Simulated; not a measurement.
# AlN in GaN: predicting the transmission of holes through a thicker layer

**Method.** Plane waves with PAW datasets, PBE. A layer of AlN (zinc blende 111) is set into GaN (zinc blende 111), which serves as both leads, on a net of side 3.217 Å (strains of 0.0 % for the lead and +3.4 % for the layer, against typed lattice constants near PBE's), with spacings from relaxations of each crystal; the joins are as laid, not relaxed. T is the transmission of one spin for holes 0.15 eV into the lead's valence band (from the first grid energy with a channel), at the zone centre across the current, summed over the channels open there; d is the cell's length less the lead's stretch. The valence offset, layer less lead, is −0.75 eV between the band edges, whatever their valley.

What is known so far:

| stack (planes) | d (Å) | T |
| --- | --- | --- |
| GaN 14 / AlN 2 | 2.54 | 0.925 |
| GaN 14 / AlN 4 | 5.05 | 0.457 |
| GaN 14 / AlN 6 | 7.57 | 0.216 |
| GaN 14 / AlN 8 | 10.08 | 0.094 |

Q: A further stack, GaN 14 / AlN 10, has d = 12.59 Å. Fit T ∝ exp(−βd) to the rows shown and predict its T.

**Worked fit.** Take y = ln T: −0.08, −0.78, −1.53 and −2.36. The means are d = 6.31 Å and y = −1.19; Σ(Δd Δy) = −9.56 and Σ(Δd)² = 31.60, so the slope is −0.303 Å⁻¹ (β = 0.303 Å⁻¹). At d = 12.59 Å, y = −1.19 − 0.303 × 6.28 = −3.09, or T = 0.0455.

What the calculation gave: The run gave T = 0.0393. The prediction is 1.16 times that, too high by 16 %.

Caveats: The energy is tied to a grid of 0.06 eV, and to each cell's own Fermi level, so its depth in the band drifts by up to a step between stacks, which bends ln T. Semilocal functionals make gaps too small, often by an eV or more, which enters masses, offsets and β. No spin-orbit coupling. Series are chosen for lead steps under 40 meV (30 for wells), a barrier that blocks and a steady trend in the rows shown; the data set holds 236 series of this kind, and not all pass.

Measured cost of this study's runs, whether or not they are used above (PBE), all on 4 threads of Intel Xeon Platinum 8488C (Sapphire Rapids), shared host:

| run | formula | atoms | k-mesh | cutoff | runs | wall time |
| --- | --- | --- | --- | --- | --- | --- |
| cell relaxation | GaN | 6 | 8×8×4 | 420 eV | 1 | 2.8 s |
| SCF and bands | GaN | 6 | 12×12×4 | 420 eV | 1 | 4.7 s |
| cell relaxation | AlN | 6 | 8×8×4 | 420 eV | 1 | 4 s |
| SCF and bands | AlN | 6 | 12×12×4 | 420 eV | 1 | 3.2 s |
| SCF and transmission | AlGa7N8 | 16 | 12×12×1 | 420 eV | 1 | 13 s |
| SCF and transmission | Al2Ga7N9 | 18 | 12×12×1 | 420 eV | 1 | 8.4 s |
| SCF and transmission | Al3Ga7N10 | 20 | 12×12×1 | 420 eV | 1 | 21 s |
| SCF and transmission | Al4Ga7N11 | 22 | 12×12×1 | 420 eV | 1 | 26 s |
| SCF, transmission and DOS | Al5Ga7N12 | 24 | 12×12×1 | 420 eV | 2 | 14 to 15 s each |
| align-bands (post-processing) | Al5Ga7N12 | 24 | – | – | 1 | 0.08 s |
| relaxation of atoms | Al5Ga7N12 | 24 | 12×12×1 | 420 eV | 1 | 23 s |
